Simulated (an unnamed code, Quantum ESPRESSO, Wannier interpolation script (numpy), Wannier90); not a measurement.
# 1T CrI2 monolayer: anomalous Hall and Nernst conductivities from Wannier functions, part 2 of 3

Wanted: a Wannier model of 1T CrI2 monolayer with spin–orbit coupling, checked against the run, and its Hall response.

Quantum ESPRESSO and Wannier90; PBE with U = 3.5 eV on Cr, plane waves, spinors with spin–orbit coupling; Wannier interpolation.

So far. Step 4 (Self-consistent run): The run ends ferromagnetic, in the typed pattern.

## 8. Wannier90

Level of this step: PBE+U plane-wave DFT on spinors with spin-orbit coupling, PseudoDojo norm-conserving fully relativistic potentials; Wannier functions (Wannier90).

The subspace is chosen for smoothness across the zone with the frozen states kept; with no localisation steps the functions are the projections of the trial orbitals on that subspace.

File w.win:

```
num_wann = 28
num_bands = 94
exclude_bands = 1-8
dis_win_max = 15.84
dis_froz_max = 2.43
dis_num_iter = 40
dis_conv_tol = 1e-7
dis_mix_ratio = 0.8
num_iter = 0
conv_tol = 1e-6
conv_window = 4
num_print_cycles = 50
guiding_centres = true
spinors = true
spn_formatted = true
write_u_matrices = true
begin projections
f=-0.000000,0.000000,0.500000:s;d
f=0.333333,0.666667,0.601597:s;p
f=0.666667,0.333333,0.398403:s;p
end projections
begin unit_cell_cart
ang
 4.16131751 0.00000000 -0.00000000
 -2.08065875 3.60380667 0.00000000
 -0.00000000 0.00000000 16.21000000
end unit_cell_cart
begin atoms_frac
Cr -0.00000000 0.00000000 0.50000000
I 0.33333333 0.66666667 0.60159733
I 0.66666667 0.33333333 0.39840267
end atoms_frac
mp_grid = 4 4 1
begin kpoints
 0.0000000000 0.0000000000 0.0000000000
 0.0000000000 0.2500000000 0.0000000000
 0.0000000000 0.5000000000 0.0000000000
 ... (the rest of the uniform mesh)
end kpoints
```

Command:

```
$ OMP_NUM_THREADS=1 mpirun -n 4 wannier90.x w > wannier90.out
```

Log:

```text
[excerpt: banners, tables of k-points and intermediate centres left out]
                                    SYSTEM
                                    ------
                              Lattice Vectors (Ang)
                    a_1     4.161318   0.000000  -0.000000
                    a_2    -2.080659   3.603807   0.000000
                    a_3    -0.000000   0.000000  16.210000
                   Unit Cell Volume:     243.09462  (Ang^3)
                        Reciprocal-Space Vectors (Ang^-1)
                    b_1     1.509903   0.871743   0.000000
                    b_2    -0.000000   1.743486  -0.000000
                    b_3     0.000000   0.000000   0.387612
 *----------------------------------------------------------------------------*
 |   Site       Fractional Coordinate          Cartesian Coordinate (Ang)     |
 +----------------------------------------------------------------------------+
 | cr   1   0.00000   0.00000   0.50000   |   -0.00000   0.00000   8.10500    |
 | i    1   0.33333   0.66667   0.60160   |   -0.00000   2.40254   9.75189    |
 | i    2   0.66667   0.33333   0.39840   |    2.08066   1.20127   6.45811    |
 *----------------------------------------------------------------------------*
                                ------------
[... cut ...]
  WF centre and spread   10  (  0.000000,  0.000000,  8.105000 )     0.82418671
  WF centre and spread   11  (  0.000000,  0.000000,  8.105000 )     0.75272099
  WF centre and spread   12  (  0.000000,  0.000000,  8.105000 )     0.82418705
  WF centre and spread   13  ( -0.000019,  2.402549,  9.743369 )     1.29223637
  WF centre and spread   14  ( -0.000019,  2.402549,  9.744405 )     1.27817814
  WF centre and spread   15  ( -0.000000,  2.402538,  9.706162 )     2.25377068
  WF centre and spread   16  (  0.000000,  2.402538,  9.676982 )     2.08453874
  WF centre and spread   17  (  0.000020,  2.410446,  9.690588 )     2.21804348
  WF centre and spread   18  (  0.000020,  2.393542,  9.675104 )     2.05924547
  WF centre and spread   19  ( -0.000000,  2.394273,  9.690587 )     2.21808818
  WF centre and spread   20  ( -0.000000,  2.411915,  9.675103 )     2.05929135
  WF centre and spread   21  (  2.080678,  1.201258,  6.466631 )     1.29223639
  WF centre and spread   22  (  2.080678,  1.201258,  6.465595 )     1.27817816
  WF centre and spread   23  (  2.080659,  1.201269,  6.503838 )     2.25377071
  WF centre and spread   24  (  2.080659,  1.201269,  6.533018 )     2.08453875
  WF centre and spread   25  (  2.080639,  1.193361,  6.519412 )     2.21804350
  WF centre and spread   26  (  2.080639,  1.210264,  6.534896 )     2.05924548
  WF centre and spread   27  (  2.080659,  1.209534,  6.519413 )     2.21808821
  WF centre and spread   28  (  2.080659,  1.191891,  6.534897 )     2.05929135
  Sum of centres and spreads ( 16.645270, 28.830453,226.940000 )    44.78185262
         Spreads (Ang^2)       Omega I      =    33.233864218
        ================       Omega D      =     0.027106326
                               Omega OD     =    11.520882064
    Final Spread (Ang^2)       Omega Total  =    44.781852608
 Writing checkpoint file w.chk... done
 *---------------------------------------------------------------------------*
 |                               PLOTTING                                    |
 *---------------------------------------------------------------------------*
 *===========================================================================*
 *===========================================================================*
 All done: wannier90 exiting
```

Hardware: 4 MPI ranks of Arm Neoverse V2, shared host.

Wannier90's subspace iteration was stopped at its cap, which is common practice; the check of the interpolation is the first test of the model.

Numbers from this step:

```yaml
gauge_invariant_spread: 33.23 Å²
diagonal_spread: 0.02711 Å²
off_diagonal_spread: 11.52 Å²
total_spread: 44.78 Å²
```

## 9. Check of the interpolation

Before any sum the model is held against the path.

File w.win:

```
(the same file with)
geninterp = true
```

Command:

```
$ OMP_NUM_THREADS=1 postw90.x w > geninterp.out
```

Log:

```text
[excerpt: banners, tables of k-points and intermediate centres left out]
                                    SYSTEM
                                    ------
                              Lattice Vectors (Ang)
                    a_1     4.161318   0.000000  -0.000000
                    a_2    -2.080659   3.603807   0.000000
                    a_3    -0.000000   0.000000  16.210000
                   Unit Cell Volume:     243.09462  (Ang^3)
                        Reciprocal-Space Vectors (Ang^-1)
                    b_1     1.509903   0.871743   0.000000
                    b_2    -0.000000   1.743486  -0.000000
                    b_3     0.000000   0.000000   0.387612
 *----------------------------------------------------------------------------*
 |   Site       Fractional Coordinate          Cartesian Coordinate (Ang)     |
 +----------------------------------------------------------------------------+
 | cr   1   0.00000   0.00000   0.50000   |   -0.00000   0.00000   8.10500    |
 | i    1   0.33333   0.66667   0.60160   |   -0.00000   2.40254   9.75189    |
 | i    2   0.66667   0.33333   0.39840   |    2.08066   1.20127   6.45811    |
 *----------------------------------------------------------------------------*
 *-------------------------------- POSTW90 -----------------------------------*
 |  Number of Wannier Functions               :                28             |
 |  Number of electrons per state             :                 1             |
 |  Scissor shift applied to conduction bands :             0.000             |
 |  Number of valence bands                   :       not defined             |
 |  Fermi energy (eV)                         :             0.000             |
 |  Output verbosity (1=low, 5=high)          :                 1             |
[... cut ...]
 *----------------------------------------------------------------------------*
 *----------------------------------------------------------------------------*
 *------------------------Generic Band Interpolation--------------------------*
 |  Compute Properties at given k-points      :                 T             |
 |  Calculate band gradients                  :                 F             |
 |  Write data into a single file             :                 T             |
 *----------------------------------------------------------------------------*
 *---------------------------------- K-MESH ----------------------------------*
 +----------------------------------------------------------------------------+
 |                    Distance to Nearest-Neighbour Shells                    |
 |                    ------------------------------------                    |
 |          Shell             Distance (Ang^-1)          Multiplicity         |
 |          -----             -----------------          ------------         |
 +----------------------------------------------------------------------------+
 | The b-vectors are chosen automatically                                     |
 | The following shells are used:                       1,  2                 |
 +----------------------------------------------------------------------------+
 |                        Shell   # Nearest-Neighbours                        |
 |                        -----   --------------------                        |
 |                          1               2                                 |
 |                          2               6                                 |
 +----------------------------------------------------------------------------+
 | Completeness relation is fully satisfied [Eq. (B1), PRB 56, 12847 (1997)]  |
 +----------------------------------------------------------------------------+
 |                  b_k Vectors (Ang^-1) and Weights (Ang^2)                  |
 |                  ----------------------------------------                  |
 |            No.         b_k(x)      b_k(y)      b_k(z)        w_b           |
 |            ---        --------------------------------     --------        |
 +----------------------------------------------------------------------------+
 |                           b_k Directions (Ang^-1)                          |
 |                           -----------------------                          |
 |            No.           x           y           z                         |
 |            ---        --------------------------------                     |
 +----------------------------------------------------------------------------+
 Reading restart information from file w.chk :
 written on   at 21:46:09 ... done
 *---------------------------------------------------------------------------*
 |                      Generic Band Interpolation routines                  |
 *---------------------------------------------------------------------------*
 |                                All done.                                  |
 *---------------------------------------------------------------------------*
 *===========================================================================*
 *===========================================================================*
 All done: postw90 exiting
```

Hardware: 1 MPI rank.

Wannier model against the run's bands. Electronic bands along the path, in eV, zero at the Fermi level; # counts the bands kept:

| point | #13 | #14 | #15 | #16 | #17 | #18 | #19 | #20 |
| --- | --- | --- | --- | --- | --- | --- | --- | --- |
| Γ | -1.43 | -1.09 | -1.02 | 0.14 | 0.26 | 2.95 | 4.20 | 4.22 |
| halfway | -1.84 | -1.64 | -1.56 | -0.64 | 0.22 | 3.98 | 4.40 | 4.46 |
| M | -2.30 | -2.27 | -2.10 | -0.44 | 0.38 | 2.82 | 2.97 | 4.32 |
| halfway | -2.46 | -2.19 | -2.11 | -0.66 | 0.23 | 3.69 | 3.79 | 4.32 |
| K | -2.34 | -2.20 | -2.17 | -0.77 | 0.15 | 4.34 | 4.35 | 4.45 |
| halfway | -1.97 | -1.91 | -1.50 | -0.69 | 0.13 | 4.21 | 4.32 | 4.38 |
| Γ | -1.43 | -1.09 | -1.02 | 0.14 | 0.26 | 2.95 | 4.20 | 4.22 |

The same for DFT:

| point | #13 | #14 | #15 | #16 | #17 | #18 | #19 | #20 |
| --- | --- | --- | --- | --- | --- | --- | --- | --- |
| Γ | -1.43 | -1.09 | -1.02 | 0.14 | 0.26 | 2.95 | 3.35 | 3.66 |
| M | -2.30 | -2.27 | -2.10 | -0.44 | 0.38 | 2.82 | 2.97 | 3.61 |
| K | -2.31 | -2.23 | -2.17 | -0.80 | 0.12 | 3.63 | 3.81 | 4.01 |
| Γ | -1.43 | -1.09 | -1.02 | 0.14 | 0.26 | 2.95 | 3.35 | 3.66 |

This step gave:

- miss along the path near the Fermi energy, r.m.s.: 0.018 eV
- miss along the path near the Fermi energy, largest: 0.0744 eV

## 10. Hall conductivity by postw90

postw90 sums the same curvature point by point at zero temperature, here on a coarse mesh as a check of size and sign.

File w.win:

```
(the same file with)
berry = true
berry_task = ahc
berry_kmesh = 44 44 1
berry_curv_adpt_kmesh = 5
berry_curv_adpt_kmesh_thresh = 100
fermi_energy_min = -1.5709
fermi_energy_max = 0.4291
fermi_energy_step = 0.1
```

Command:

```
$ OMP_NUM_THREADS=1 mpirun -n 4 postw90.x w > ahc.out
```

Log:

```text
[excerpt: banners, tables of k-points and intermediate centres left out]
                                    SYSTEM
                                    ------
                              Lattice Vectors (Ang)
                    a_1     4.161318   0.000000  -0.000000
                    a_2    -2.080659   3.603807   0.000000
                    a_3    -0.000000   0.000000  16.210000
                   Unit Cell Volume:     243.09462  (Ang^3)
                        Reciprocal-Space Vectors (Ang^-1)
                    b_1     1.509903   0.871743   0.000000
                    b_2    -0.000000   1.743486  -0.000000
                    b_3     0.000000   0.000000   0.387612
 *----------------------------------------------------------------------------*
 |   Site       Fractional Coordinate          Cartesian Coordinate (Ang)     |
 +----------------------------------------------------------------------------+
 | cr   1   0.00000   0.00000   0.50000   |   -0.00000   0.00000   8.10500    |
 | i    1   0.33333   0.66667   0.60160   |   -0.00000   2.40254   9.75189    |
 | i    2   0.66667   0.33333   0.39840   |    2.08066   1.20127   6.45811    |
 *----------------------------------------------------------------------------*
 *-------------------------------- POSTW90 -----------------------------------*
 |  Number of Wannier Functions               :                28             |
 |  Number of electrons per state             :                 1             |
 |  Scissor shift applied to conduction bands :             0.000             |
 |  Number of valence bands                   :       not defined             |
 |  Fermi energy     :      21 steps from   -1.571 to    0.429 eV             |
 |  Output verbosity (1=low, 5=high)          :                 1             |
[... cut ...]
 ==========     0.0760    -0.6579   -37.6117
 Fermi energy (ev):   -0.5709
  Points triggering refinement:    0( 0.00%)
 AHC (S/cm)       x          y          z
 ==========     0.0331    -0.2341   -25.1252
 Fermi energy (ev):   -0.4709
  Points triggering refinement:    0( 0.00%)
 AHC (S/cm)       x          y          z
 ==========     0.0050    -0.0903    -6.9537
 Fermi energy (ev):   -0.3709
  Points triggering refinement:    0( 0.00%)
 AHC (S/cm)       x          y          z
 ==========     1.2975     1.0941    58.4744
 Fermi energy (ev):   -0.2709
  Points triggering refinement:    0( 0.00%)
 AHC (S/cm)       x          y          z
 ==========    -0.1764    -0.2239     5.3831
 Fermi energy (ev):   -0.1709
  Points triggering refinement:    0( 0.00%)
 AHC (S/cm)       x          y          z
 ==========     0.0000     0.0000    -0.0000
 Fermi energy (ev):   -0.0709
  Points triggering refinement:    0( 0.00%)
 AHC (S/cm)       x          y          z
 ==========     0.0000     0.0000    -0.0000
 Fermi energy (ev):    0.0291
  Points triggering refinement:    0( 0.00%)
 AHC (S/cm)       x          y          z
 ==========     0.0000     0.0000    -0.0000
 Fermi energy (ev):    0.1291
  Points triggering refinement:    0( 0.00%)
 AHC (S/cm)       x          y          z
 ==========     0.0000     0.0000    -0.0000
 Fermi energy (ev):    0.2291
  Points triggering refinement:    0( 0.00%)
 AHC (S/cm)       x          y          z
 ==========     0.0000     0.0000    -0.0000
 Fermi energy (ev):    0.3291
  Points triggering refinement:    0( 0.00%)
 AHC (S/cm)       x          y          z
 ==========     0.0000     0.0000    -0.0000
 Fermi energy (ev):    0.4291
  Points triggering refinement:    0( 0.00%)
 AHC (S/cm)       x          y          z
 ==========     0.0000     0.0000    -0.0000
 *===========================================================================*
 *===========================================================================*
 All done: postw90 exiting
```

The job ended (4 MPI ranks).

T = 0 K, mesh [44, 44, 1]. Table of anomalous Hall conductivity, xy by shift of the Fermi energy, zero at the Fermi energy typed for the model:

| shift of the Fermi energy (eV) | anomalous Hall conductivity, xy (e²/h) |
| --- | --- |
| -1.000 | 0 |
| -0.900 | 0 |
| -0.800 | 0 |
| -0.700 | -0.02 |
| -0.600 | -0.088 |
| -0.500 | -0.119 |
| -0.400 | -0.163 |
| -0.300 | -0.177 |
| -0.200 | -0.178 |
| -0.100 | -0.157 |
| 0.000 | -0.105 |
| 0.100 | -0.029 |
| 0.200 | 0.245 |
| 0.300 | 0.023 |
| 0.400 | 0 |
| 0.500 | 0 |
| 0.600 | 0 |
| 0.700 | 0 |
| 0.800 | 0 |
| 0.900 | 0 |
| 1.000 | 0 |

The scan is centred on the Fermi energy typed for the model. At zero temperature and on this coarse mesh it is a rough check: at zero shift it gives -0.105 against -0.013 from the script's dense sum, whose Fermi energy is moved by +103 meV.

(Continued in part 3 of 3.)

[Logs and program files are shortened in this print: banners, set-up blocks, solver, clock and traceback lines can be left out without a mark of their own.]

[Logs are printed without paths, hosts, clocks, repeated set-up lines and the standing remarks that a program may print on its own settings, such as how far it seeks lower states.]

[Hosts, paths, dates, database ids (printed as entryN), source tags and the programs' standing remarks are cut or masked in the printed files.]

[Where a cell is said to come from a database of computed structures, the database is the Materials Project.]

[Lattice constants of own cells that a recipe calls measured were typed without a cited source.]

[This study's Quantum ESPRESSO runs used version 7.5.]
